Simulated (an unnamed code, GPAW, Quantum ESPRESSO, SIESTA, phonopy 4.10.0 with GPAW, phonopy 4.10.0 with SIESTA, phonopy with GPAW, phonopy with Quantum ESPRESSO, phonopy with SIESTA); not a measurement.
# BaTlI3 (Pm-3m): zone-centre modes from displaced atoms, part 2 of 2

Is this structure of BaTlI3 (Pm-3m) stable at the zone centre, and do the programs agree?

Quantum ESPRESSO 7.5; DFT LDA, scalar-relativistic, plane waves, PseudoDojo norm-conserving pseudopotentials (first level; the others are named where they enter).

So far, highest optical zone-centre mode (no LO-TO term) (cm⁻¹): step 5 (from forces to phonons, Quantum ESPRESSO LDA (own cell)) 148.

The structure was built from a prototype and need not be the compound's stable phase.

## (7) Force constants by phonopy, SIESTA LDA DZP

Level of this step: DFT LDA, numerical atomic orbitals (DZP), PseudoDojo norm-conserving pseudopotentials converted to PSML (phonopy 4.10.0 with SIESTA).

phonons.py reads:

```python
import numpy as np
import phonopy

ph = phonopy.load('phonopy_disp.yaml', produce_fc=False, is_nac=False)
f = np.load('forces.npy')
ph.forces = f - f.mean(axis=1, keepdims=True)
ph.produce_force_constants()
ph.symmetrize_force_constants()
ph.run_qpoints([[0, 0, 0]])
print('THz', np.round(ph.qpoints.frequencies[0], 3))
ph.set_irreps([0, 0, 0], degeneracy_tolerance=0.05)
ph.show_irreps()
```

The run is started by

```bash
> python phonons.py
```

Output:

```text
THz [-1.915 -1.915 -1.915 -1.504 -1.504 -1.504 -0.586 -0.586 -0.586 -0.
 -0.    -0.     5.213  5.213  5.213]

-------------------------------
  Irreducible representations
-------------------------------
q-point: [0. 0. 0.]
Point group: m-3m
Point group at q-point: m-3m

Original rotation matrices:

     1         2         3         4         5         6
 --------  --------  --------  --------  --------  --------
  1  0  0  -1  0  0   0 -1  0   0  1  0  -1  0  0   1  0  0
  0  1  0   0 -1  0   1  0  0  -1  0  0   0 -1  0   0  1  0
  0  0  1   0  0 -1   0  0  1   0  0 -1   0  0  1   0  0 -1

     7         8         9        10        11        12
 --------  --------  --------  --------  --------  --------
  0  1  0   0 -1  0   1  0  0  -1  0  0   0 -1  0   0  1  0
 -1  0  0   1  0  0   0 -1  0   0  1  0  -1  0  0   1  0  0
  0  0  1   0  0 -1   0  0 -1   0  0  1   0  0 -1   0  0  1

    13        14        15        16        17        18
 --------  --------  --------  --------  --------  --------
 -1  0  0   1  0  0   0  1  0   0 -1  0   0  0  1   0  0 -1
  0  1  0   0 -1  0   1  0  0  -1  0  0   1  0  0  -1  0  0
  0  0 -1   0  0  1   0  0 -1   0  0  1   0  1  0   0 -1  0

    19        20        21        22        23        24
 --------  --------  --------  --------  --------  --------
  0  0  1   0  0 -1   0  0  1   0  0 -1   0  0  1   0  0 -1
  0 -1  0   0  1  0  -1  0  0   1  0  0   0  1  0   0 -1  0
  1  0  0  -1  0  0   0 -1  0   0  1  0  -1  0  0   1  0  0

    25        26        27        28        29        30
 --------  --------  --------  --------  --------  --------
  0  0 -1   0  0  1   0  0 -1   0  0  1   0  0 -1   0  0  1
  1  0  0  -1  0  0   0 -1  0   0  1  0  -1  0  0   1  0  0
  0 -1  0   0  1  0  -1  0  0   1  0  0   0  1  0   0 -1  0

    31        32        33        34        35        36
 --------  --------  --------  --------  --------  --------
  0  0 -1   0  0  1   0  1  0   0 -1  0   1  0  0  -1  0  0
[...]
37        38        39        40        41        42
 --------  --------  --------  --------  --------  --------
[...]
43        44        45        46        47        48
 --------  --------  --------  --------  --------  --------
[...]
Transformation matrix:

 1.000  0.000  0.000
 0.000  1.000  0.000
 0.000  0.000  1.000

Rotation matrices after transformation matrix:

     E         i        C4        S4       C4^2       sgh
 --------  --------  --------  --------  --------  --------
[...]
C4        S4       C4^2       sgh       C2        sgd
 --------  --------  --------  --------  --------  --------
[...]
C4^2       sgh       C2        sgd       C3        S6
 --------  --------  --------  --------  --------  --------
[...]
C2        sgd       C3        S6        C4        S4
 --------  --------  --------  --------  --------  --------
[...]
C3        S6        C2        sgd       C3        S6
 --------  --------  --------  --------  --------  --------
[...]
C4        S4        C3        S6        C4        S4
 --------  --------  --------  --------  --------  --------
[...]
0  1  0   0 -1  0   0  0  1   0  0 -1   0  0  1   0  0 -1
  1  0  0  -1  0  0   1  0  0  -1  0  0   0 -1  0   0  1  0

    C3        S6        C2        sgd       C3        S6
 --------  --------  --------  --------  --------  --------
  0 -1  0   0  1  0  -1  0  0   1  0  0   0 -1  0   0  1  0
  0  0  1   0  0 -1   0  0  1   0  0 -1   0  0 -1   0  0  1
 -1  0  0   1  0  0   0  1  0   0 -1  0   1  0  0  -1  0  0

    C2        sgd       C3        S6        C4        S4
 --------  --------  --------  --------  --------  --------
 -1  0  0   1  0  0   0  1  0   0 -1  0   1  0  0  -1  0  0
  0  0 -1   0  0  1   0  0 -1   0  0  1   0  0 -1   0  0  1
  0 -1  0   0  1  0  -1  0  0   1  0  0   0  1  0   0 -1  0

Character table:

  1 (  -1.915): T1u
    ( 3,   0.0) ( 3, 180.0) ( 1,   0.0) ( 1, 180.0) ( 1, 180.0) ( 1,   0.0)
    ( 1,   0.0) ( 1, 180.0) ( 1, 180.0) ( 1,   0.0) ( 1, 180.0) ( 1,   0.0)
    ( 1, 180.0) ( 1,   0.0) ( 1, 180.0) ( 1,   0.0) ( 0,   0.0) ( 0,   0.0)
    ( 1, 180.0) ( 1,   0.0) ( 0,   0.0) ( 0,   0.0) ( 1,   0.0) ( 1, 180.0)
    ( 0,   0.0) ( 0,   0.0) ( 1, 180.0) ( 1,   0.0) ( 0,   0.0) ( 0,   0.0)
    ( 1,   0.0) ( 1, 180.0) ( 0,   0.0) ( 0,   0.0) ( 1,   0.0) ( 1, 180.0)
    ( 0,   0.0) ( 0,   0.0) ( 1, 180.0) ( 1,   0.0) ( 0,   0.0) ( 0,   0.0)
    ( 1, 180.0) ( 1,   0.0) ( 0,   0.0) ( 0,   0.0) ( 1,   0.0) ( 1, 180.0)

  4 (  -1.504): T2u
    ( 3,   0.0) ( 3, 180.0) ( 1, 180.0) ( 1,   0.0) ( 1, 180.0) ( 1,   0.0)
    ( 1, 180.0) ( 1,   0.0) ( 1, 180.0) ( 1,   0.0) ( 1,   0.0) ( 1, 180.0)
    ( 1, 180.0) ( 1,   0.0) ( 1,   0.0) ( 1, 180.0) ( 0,   0.0) ( 0,   0.0)
    ( 1,   0.0) ( 1, 180.0) ( 0,   0.0) ( 0,   0.0) ( 1, 180.0) ( 1,   0.0)
    ( 0,   0.0) ( 0,   0.0) ( 1,   0.0) ( 1, 180.0) ( 0,   0.0) ( 0,   0.0)
    ( 1, 180.0) ( 1,   0.0) ( 0,   0.0) ( 0,   0.0) ( 1, 180.0) ( 1,   0.0)
    ( 0,   0.0) ( 0,   0.0) ( 1,   0.0) ( 1, 180.0) ( 0,   0.0) ( 0,   0.0)
    ( 1,   0.0) ( 1, 180.0) ( 0,   0.0) ( 0,   0.0) ( 1, 180.0) ( 1,   0.0)

  7 (  -0.586): T1u
[...]
10 (  -0.000): T1u
[...]
13 (   5.213): T1u
    ( 3,   0.0) ( 3, 180.0) ( 1,   0.0) ( 1, 180.0) ( 1, 180.0) ( 1,   0.0)
    ( 1,   0.0) ( 1, 180.0) ( 1, 180.0) ( 1,   0.0) ( 1, 180.0) ( 1,   0.0)
    ( 1, 180.0) ( 1,   0.0) ( 1, 180.0) ( 1,   0.0) ( 0,   0.0) ( 0,   0.0)
    ( 1, 180.0) ( 1,   0.0) ( 0,   0.0) ( 0,   0.0) ( 1,   0.0) ( 1, 180.0)
    ( 0,   0.0) ( 0,   0.0) ( 1, 180.0) ( 1,   0.0) ( 0,   0.0) ( 0,   0.0)
    ( 1,   0.0) ( 1, 180.0) ( 0,   0.0) ( 0,   0.0) ( 1,   0.0) ( 1, 180.0)
    ( 0,   0.0) ( 0,   0.0) ( 1, 180.0) ( 1,   0.0) ( 0,   0.0) ( 0,   0.0)
    ( 1, 180.0) ( 1,   0.0) ( 0,   0.0) ( 0,   0.0) ( 1,   0.0) ( 1, 180.0)
```

Numbers from this step:

- highest optical zone-centre mode (no LO-TO term): 173.9 cm⁻¹
- lowest optical zone-centre mode: -63.89 cm⁻¹

No LO-TO term; unit eigenvectors of the mass-weighted matrix. Modes at Γ, with each element's share of the kinetic energy (negative means imaginary):

| mode | frequency (cm⁻¹) | symmetry | Tl % | Ba % | I % |
| --- | --- | --- | --- | --- | --- |
| 1 | -63.9 | T1u | 41 | 2 | 57 |
| 2 | -63.9 | T1u | 41 | 2 | 57 |
| 3 | -63.9 | T1u | 41 | 2 | 57 |
| 4 | -50.2 | T2u | 0 | 0 | 100 |
| 5 | -50.2 | T2u | 0 | 0 | 100 |
| 6 | -50.2 | T2u | 0 | 0 | 100 |
| 7 | -19.6 | T1u | 30 | 34 | 36 |
| 8 | -19.6 | T1u | 30 | 34 | 36 |
| 9 | -19.6 | T1u | 30 | 34 | 36 |
| 10 | 0.0 | T1u | 28 | 19 | 53 |
| 11 | 0.0 | T1u | 28 | 19 | 53 |
| 12 | 0.0 | T1u | 28 | 19 | 53 |
| 13 | 173.9 | T1u | 0 | 45 | 55 |
| 14 | 173.9 | T1u | 0 | 45 | 55 |
| 15 | 173.9 | T1u | 0 | 45 | 55 |

Displacements in mode 1 (-63.9 cm⁻¹), the largest set to 1:
```
Tl1  0.96  0.01 -0.03
Ba2  0.24  0.00 -0.01
I3  -1.00 -0.01 -0.01
I4  -1.00  0.00  0.03
I5   0.19 -0.01  0.03
```

Displacements in mode 15 (173.9 cm⁻¹), the largest set to 1:
```
Tl1  0.00  0.00 -0.01
Ba2  0.00 -0.11 -0.87
I3   0.00  0.00  1.00
I4   0.00  0.13 -0.02
I5   0.00  0.00 -0.02
```

The highest optical mode goes from 148 cm⁻¹ in the first level to 174 cm⁻¹ in the same cell.

## (8) Side by side: Quantum ESPRESSO LDA PseudoDojo 62 (own cell) and SIESTA LDA DZP

Both runs label their modes, so like is set beside like.

Worked out from the results:

| Quantity | Value |
| --- | --- |
| root-mean-square difference | 23.49 cm⁻¹ |
| largest difference | 30.87 cm⁻¹ |

Optical modes, paired by symmetry label. Frequencies side by side, by row:

```
q (reciprocal lattice)  mode  Quantum ESPRESSO LDA PseudoDojo 62 (own cell) (cm⁻¹)  SIESTA LDA DZP (cm⁻¹)
                 0 0 0     1                                                 -44.8                 -63.89
                 0 0 0     2                                                 -44.8                 -63.89
                 0 0 0     3                                                 -44.8                 -63.89
                 0 0 0     4                                                -34.62                 -50.17
                 0 0 0     5                                                -34.62                 -50.17
                 0 0 0     6                                                -34.62                 -50.17
                 0 0 0    10                                                 11.32                 -19.55
                 0 0 0    11                                                 11.32                 -19.55
                 0 0 0    12                                                 11.32                 -19.55
                 0 0 0    13                                                 148.4                  173.9
                 0 0 0    14                                                 148.4                  173.9
                 0 0 0    15                                                 148.4                  173.9
```

The largest difference on the solved modes is 30.9 cm⁻¹, 21 % of the first level's highest frequency, on a mode that goes from 11 to 20i cm⁻¹.

## (9) Displaced cells, GPAW LDA dzp

Atomic orbitals (dzp) on a grid make a smaller and less complete basis than plane waves.

This step: DFT LDA, scalar-relativistic, numerical atomic orbitals (dzp), GPAW PAW setups (GPAW 26.7.0).

forces.py reads:

```python
import os
import numpy as np
from ase.io import read, write
from gpaw import GPAW, FermiDirac
from glob import glob
from ase.parallel import parprint, world

def calculator(label):
    return GPAW(mode='lcao', basis='dzp', h=0.14, xc='LDA', kpts={'size': (4, 4, 4), 'gamma': True},
                occupations=FermiDirac(0.01), convergence={'density': 1e-7}, maxiter=200, txt=label + '.txt')

forces = []
for name in sorted(glob('POSCAR-*')):
    atoms = read(name, format='vasp')
    atoms.calc = calculator(name.replace('POSCAR', 'disp'))
    forces.append(atoms.get_forces())
    parprint(name, 'energy', round(atoms.get_potential_energy(), 6), 'eV  largest force', round(float(abs(forces[-1]).max()), 5), 'eV/A', flush=True)
if world.rank == 0:
    np.save('forces.npy', np.array(forces))
```

POSCAR reads:

```
Tl Ba I 
 1.0000000000000000
     6.4684498999999969    0.0000000000000000    0.0000000000000000
     0.0000000000000000    6.4684498999999969    0.0000000000000000
     0.0000000000000000    0.0000000000000000    6.4684498999999969
 Tl  Ba  I  
   1   1   3
Direct
  0.0000000000000000  0.0000000000000000  0.0000000000000000
  0.5000000000000000  0.5000000000000000  0.5000000000000000
  0.5000000000000000  0.5000000000000000  0.0000000000000000
  0.5000000000000000  0.0000000000000000  0.5000000000000000
  0.0000000000000000  0.5000000000000000  0.5000000000000000
```

displace.py reads:

```python
import phonopy
from phonopy.interface.calculator import read_crystal_structure, write_supercells_with_displacements

cell, info = read_crystal_structure('POSCAR', interface_mode='vasp')
ph = phonopy.Phonopy(cell, supercell_matrix=[1, 1, 1], primitive_matrix='P')
ph.generate_displacements(distance=0.02)
write_supercells_with_displacements('vasp', ph.supercell, ph.supercells_with_displacements)
ph.save('phonopy_disp.yaml')
print(len(ph.supercells_with_displacements), 'displaced supercells of', len(ph.supercell), 'atoms')
```

The run is started by

```bash
> python displace.py
> mpirun -n 2 gpaw python forces.py
```

Output:

```text
POSCAR-001 energy -15.247337 eV  largest force 0.00887 eV/A
POSCAR-002 energy -15.246413 eV  largest force 0.11724 eV/A
POSCAR-003 energy -15.246849 eV  largest force 0.08293 eV/A
```

Worked out from the results:

```yaml
net_force_left_over_by_displaced_cell: 0.0074, 0.0152, 0.00924 eV/Å
```

The largest force components lie between 0.0089 and 0.12 eV/Å. The forces don't sum to zero: up to 0.015 eV/Å is left over, a ripple of the grid that the frequencies inherit.

## (10) Force constants by phonopy, GPAW LDA dzp

phonons.py is that of step 7.

The run is started by

```bash
> python phonons.py
```

Output:

```text
THz [-1.582 -1.582 -1.582 -1.568 -1.568 -1.568 -0.783 -0.783 -0.783 -0.
 -0.     0.     4.544  4.544  4.544]

-------------------------------
  Irreducible representations
-------------------------------
q-point: [0. 0. 0.]
Point group: m-3m
Point group at q-point: m-3m

Original rotation matrices:

     1         2         3         4         5         6
 --------  --------  --------  --------  --------  --------
  1  0  0  -1  0  0   0 -1  0   0  1  0  -1  0  0   1  0  0
  0  1  0   0 -1  0   1  0  0  -1  0  0   0 -1  0   0  1  0
  0  0  1   0  0 -1   0  0  1   0  0 -1   0  0  1   0  0 -1

     7         8         9        10        11        12
 --------  --------  --------  --------  --------  --------
[...]
13        14        15        16        17        18
 --------  --------  --------  --------  --------  --------
[...]
37        38        39        40        41        42
[...]
43        44        45        46        47        48
[...]
Transformation matrix:

 1.000  0.000  0.000
 0.000  1.000  0.000
[...]
C2        sgd       C3        S6        C4        S4
[...]
C3        S6        C2        sgd       C3        S6
[...]
C4        S4        C3        S6        C4        S4
[...]
C3        S6        C2        sgd       C3        S6
 --------  --------  --------  --------  --------  --------
[...]
C2        sgd       C3        S6        C4        S4
 --------  --------  --------  --------  --------  --------
[...]
0  0 -1   0  0  1   0  0 -1   0  0  1   0  0 -1   0  0  1
  0 -1  0   0  1  0  -1  0  0   1  0  0   0  1  0   0 -1  0

Character table:

  1 (  -1.582): Not found. Try adjusting tolerance value in IRREPS.
    ( 6,   0.0) ( 6, 180.0) ( 0,   0.0) ( 0,   0.0) ( 2, 180.0) ( 2,   0.0)
    ( 0,   0.0) ( 0,   0.0) ( 2, 180.0) ( 2,   0.0) ( 0,   0.0) ( 0,   0.0)
    ( 2, 180.0) ( 2,   0.0) ( 0,   0.0) ( 0,   0.0) ( 0,   0.0) ( 0,   0.0)
[...]
7 (  -0.783): T1u
[...]
10 (  -0.000): T1u
[...]
13 (   4.544): T1u
[...]
( 0,   0.0) ( 0,   0.0) ( 1, 180.0) ( 1,   0.0) ( 0,   0.0) ( 0,   0.0)
    ( 1, 180.0) ( 1,   0.0) ( 0,   0.0) ( 0,   0.0) ( 1,   0.0) ( 1, 180.0)
```

Numbers from this step:

* highest optical zone-centre mode (no LO-TO term): 151.6 cm⁻¹
* lowest optical zone-centre mode: -52.77 cm⁻¹

No LO-TO term; unit eigenvectors of the mass-weighted matrix. Modes at Γ, with each element's share of the kinetic energy (negative means imaginary):

```
mode  frequency (cm⁻¹)  Tl %  Ba %  I %
   1             -52.8     0     0  100
   2             -52.8     0     0  100
   3             -52.8     0     0  100
   4             -52.3    21    10   69
   5             -52.3    21    10   69
   6             -52.3    21    10   69
   7             -26.1    51    28   20
   8             -26.1    51    28   20
   9             -26.1    51    28   20
  10               0.0    28    19   53
  11               0.0    28    19   53
  12               0.0    28    19   53
  13             151.6     0    42   58
  14             151.6     0    42   58
  15             151.6     0    42   58
```

The highest optical mode goes from 148 cm⁻¹ in the first level to 152 cm⁻¹ in the same cell.

## (11) Side by side: Quantum ESPRESSO LDA PseudoDojo 62 (own cell) and GPAW LDA dzp

Modes are paired by rank here, not by symmetry.

Numbers from this step:

| Quantity | Value |
| --- | --- |
| root-mean-square difference | 21.13 cm⁻¹ |
| largest difference | 37.42 cm⁻¹ |

Mode numbers are those of the first run; the acoustic modes at Γ are left out. Frequencies side by side, by row:

```csv
q (reciprocal lattice),mode,Quantum ESPRESSO LDA PseudoDojo 62 (own cell) (cm⁻¹),GPAW LDA dzp (cm⁻¹)
0 0 0,1,-44.8,-52.77
0 0 0,2,-44.8,-52.77
0 0 0,3,-44.8,-52.77
0 0 0,4,-34.62,-52.3
0 0 0,5,-34.62,-52.3
0 0 0,6,-34.62,-52.3
0 0 0,10,11.32,-26.1
0 0 0,11,11.32,-26.1
0 0 0,12,11.32,-26.1
0 0 0,13,148.4,151.6
0 0 0,14,148.4,151.6
0 0 0,15,148.4,151.6
```

The largest difference on the solved modes is 37.4 cm⁻¹, 25 % of the first level's highest frequency, between 11 and 26i cm⁻¹ as paired by rank.

## (12) All levels side by side

Results are set side by side.

Optical modes at the zone centre, no LO-TO term. Levels:

```csv
level,volume (Å³/atom),highest (cm⁻¹),median (cm⁻¹),lowest optical (cm⁻¹),imaginary modes
Quantum ESPRESSO LDA PseudoDojo 62 (own cell),54.13,148.4,-11.6,-44.8,6
SIESTA LDA DZP,54.13,173.9,-34.9,-63.9,9
GPAW LDA dzp,54.13,151.6,-39.2,-52.8,9
```

The highest mode spans 148.4 to 173.9 cm⁻¹ over the rows.

## (13) Results

- space group after relaxation: Pm-3m
- highest and lowest optical mode, Quantum ESPRESSO LDA PseudoDojo 62 (own cell): 148 and -45 cm⁻¹
- highest and lowest optical mode, SIESTA LDA DZP: 174 and -64 cm⁻¹
- highest and lowest optical mode, GPAW LDA dzp: 152 and -53 cm⁻¹
- highest optical zone-centre mode (no LO-TO term) (first level): 148.4 cm⁻¹

**Reading.** With Quantum ESPRESSO LDA the optical modes of BaTlI3 at the zone centre run from 45i to 148 cm⁻¹, so the structure is a saddle point at this level. Without the LO-TO term the highest polar mode is the transverse one. In the first level's cell, GPAW LDA dzp misses Quantum ESPRESSO LDA PseudoDojo 62 by 14 %, and SIESTA LDA DZP, the farthest, misses it by 16 % of its highest frequency (root mean square). SIESTA LDA DZP and GPAW LDA dzp stand 8.7 % apart by the same measure, nearer to each other than either is to the first. Imaginary modes count as negative numbers here; near zero a small change of the force constants moves a frequency far, so these shares overstate differences in soft modes and another measure could rank the levels otherwise. The forces of GPAW LDA dzp don't sum to zero, a ripple of the grid, which takes part in the differences above. Where modes are paired by rank, a crossing of modes can hide larger changes than these shares show. Every level has imaginary modes at the zone centre, so this structure is a saddle point. No LO-TO term was added to the displaced-cell results, so polar modes near Γ lack their splitting. These are harmonic frequencies at zero temperature: anharmonic shifts and linewidths and thermal expansion are left out. Spin-orbit coupling is left out, which can matter for the heavy elements here. The unnamed code's run uses PAW files made for PBE under another functional. The structure is a hypothetical one, built on a prototype.

[Host names and launcher messages were left out of these logs when they were recorded.]

[Logs are printed without paths, hosts, clocks, repeated set-up lines and the standing remarks that a program may print on its own settings, such as how far it seeks lower states.]

[Hosts, paths, dates, database ids (printed as entryN), source tags and the programs' standing remarks are cut or masked in the printed files.]
